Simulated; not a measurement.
Computed results, one entry a study.

### Relaxing B-doped (5,5) carbon nanotube bundle (100 atoms)

The cell holds 100 atoms: 82 C and 18 B. Cell: a = 10.081 Å, b = 10.081 Å, c = 12.744 Å, α = 90.0°, β = 90.0°, γ = 120.0°. It derives from C (graphene). graphene sheet (a = 2.46 A) rolled into an (5,5) tube of diameter 6.78 A, 5 periods, hexagonal bundle with 3.3 A between walls, 18 C replaced by B at random; minimised with a classical potential (cell length normal to the plane free); then relaxed. The structure's axis is c.

| Quantity | Value |
| --- | --- |
| method | Kohn-Sham DFT, PBEsol, PAW (set soft_2), plane waves |
| program | unnamed code |
| settings of one run | cutoff 420 eV, 2×2×1 k-mesh, Fermi-Dirac occupations, smearing width 0.05 eV, threads 4, repeats 1×1×1 |
| cost | 3 runs, 10 min in all on 4 threads of Arm Neoverse V2, shared host (the runs of this entry) |
| notes | The program’s warnings: xc potential rough in thin density. |
| energy change in the relaxation | -63.63 meV/atom |
| r.m.s. displacement | 0.413 Å |
| largest displacement | 0.702 Å |
| free energy per atom | -229.4389 eV/atom |
| density | 1.746 g/cm³ |
| pressure | -1.555 GPa |
| r.m.s. force component | 0.00596 eV/Å |
| wall time of the 3 DFT runs | 10 min |

Relaxation lowers the energy by 63.6 meV/atom and moves atoms by 0.41 Å r.m.s.; the r.m.s. force component goes from 1.1 to 0.0060 eV/Å, the pressure goes from -2.8 to -1.6 GPa. By the final cutoffs 0 of 150 bonded pairs parted and 8 joined. First to last step the energy falls by 6.363 eV; the largest move, 0.70 Å, is that of B87, with 1 other atom within 2 % of it.

[Hosts, paths, dates, database ids (printed as entryN), source tags and the programs' standing remarks are cut or masked in the printed files.]
